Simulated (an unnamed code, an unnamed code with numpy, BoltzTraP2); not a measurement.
# TlZnCl3 (invented, perovskite type): electron mobility, acoustic against temperature, fitted and tested on a withheld row

System: TlZnCl3 (invented, perovskite type), 1 Tl, 1 Zn and 3 Cl in the cell, space group Pm-3m. Cell as run: a = 4.774, b = 4.774, c = 4.774 Å, angles 90.0, 90.0, 90.0°, 5 atoms. From the study “TlZnCl3 (invented, perovskite type): polar coupling, polarons and model mobilities”.

Method: DFT LDA, scalar-relativistic, plane waves, PAW (unnamed code). Settings shared by all rows: cutoff 420 eV. The relaxation-time mobilities include in-scattering, computed again from the inputs after a first pass without it. The continuum model cannot tell whether a carrier traps itself on a few atoms, as holes do in many halides and oxides. Two models stand side by side: the polaron model dresses the carrier and counts polar modes alone, while the relaxation-time model keeps the bare mass and adds acoustic and impurity scattering, so their mobilities need not agree. Hellwarth's formula also reads low where kT is well under the phonon energy, by about 3kT/2ħω. These are closed-form models on parabolic, isotropic bands, good for trends.

Models at n = N_ionised = 1e16 cm^-3; no intervalley or optical deformation scattering.

Results; the value marked ? is withheld:

```
temperature (K)  electron mobility, acoustic (cm²/Vs)
            100                                 56400
            150                                 30700
            200                                 20000
            300                                     ?
            400                                  7060
            500                                  5050
            700                                  3050
```

**Question.** What electron mobility, acoustic should the row at temperature = 300 K hold? Fit a suitable law to the other rows.

**Law.** Phonon-limited mobilities often follow a power of the temperature over a limited range, a straight line of ln μ against ln T. Only rows from 200 K up are used. In symbols, ln μ = c0 + c1 ln T, with electron mobility, acoustic in cm²/Vs.

**Fit.** Least squares on 4 rows: the means are 6.01388 for ln T and 8.82892 for ln μ; the sums about the means are Sxx = 0.841449 and Sxy = -1.26328. So c1 = Sxy/Sxx = -1.5013 and c0 = 8.82892 − c1 × 6.01388 = 17.858.

```
temperature (K)    ln T    ln μ  computed      fit  computed − fit
            200  5.2983  9.9035     20000  20003.5            -3.5
            400  5.9915  8.8622      7060   7065.4            -5.4
            500  6.2146  8.5271      5050   5054.4            -4.4
            700  6.5511  8.0229      3050   3049.8             0.2
```

The exponent is c1 = -1.5, so μ goes as T^-1.5 over this range. This recovers the T^(−3/2) law that the deformation-potential formula has built in.

**Prediction.** At temperature = 300 K, ln T = 5.7038, the fit gives ln μ = 9.2949, so the law predicts 10882.2 cm²/Vs. The computed value is 10900 cm²/Vs, 17.8 above the prediction (0.2 % of it). The row lies between fitted rows, so this is an interpolation.

Measured cost of this study's runs, whether or not they are used above (LDA, TlZnCl3, 5 atoms), all on 4 threads of AMD EPYC 9R45 (Zen 5), shared host:

| program | run | k-mesh | cutoff | dense mesh | runs | wall time |
| --- | --- | --- | --- | --- | --- | --- |
| unnamed code | SCF | 4×4×4 | 420 eV | – | 1 | 0.42 s |
| unnamed code | cell relaxation | 6×6×6 | 420 eV | – | 3 | 0.91 to 3.1 s each |
| unnamed code | SCF | 6×6×6 | 420 eV | – | 2 | 0.34 to 0.65 s each |
| unnamed code | SCF, dense-mesh levels and bands, from a saved state | 6×6×6 | 420 eV | 10×10×10 | 1 | 1.3 s |
| unnamed code | SCF and states at listed k-points, from a saved state | 6×6×6 | 420 eV | – | 1 | 1.9 s |
| BoltzTraP2 | BoltzTraP2 interpolation and integration | – | – | 10×10×10 | 1 | 2.4 s |
| unnamed code | SCF and states at listed k-points | 6×6×6 | 420 eV | – | 6 | 0.53 to 0.87 s each |
| unnamed code | DFPT phonons | 6×6×6 | 420 eV | – | 1 | 15 s |

[Launcher and loader lines and one remark on files are left out of these logs.]

[Logs are printed without paths, hosts, clocks, repeated set-up lines and the standing remarks that a program may print on its own settings, such as how far it seeks lower states.]

[Hosts, paths, dates, database ids (printed as entryN), source tags and the programs' standing remarks are cut or masked in the printed files.]
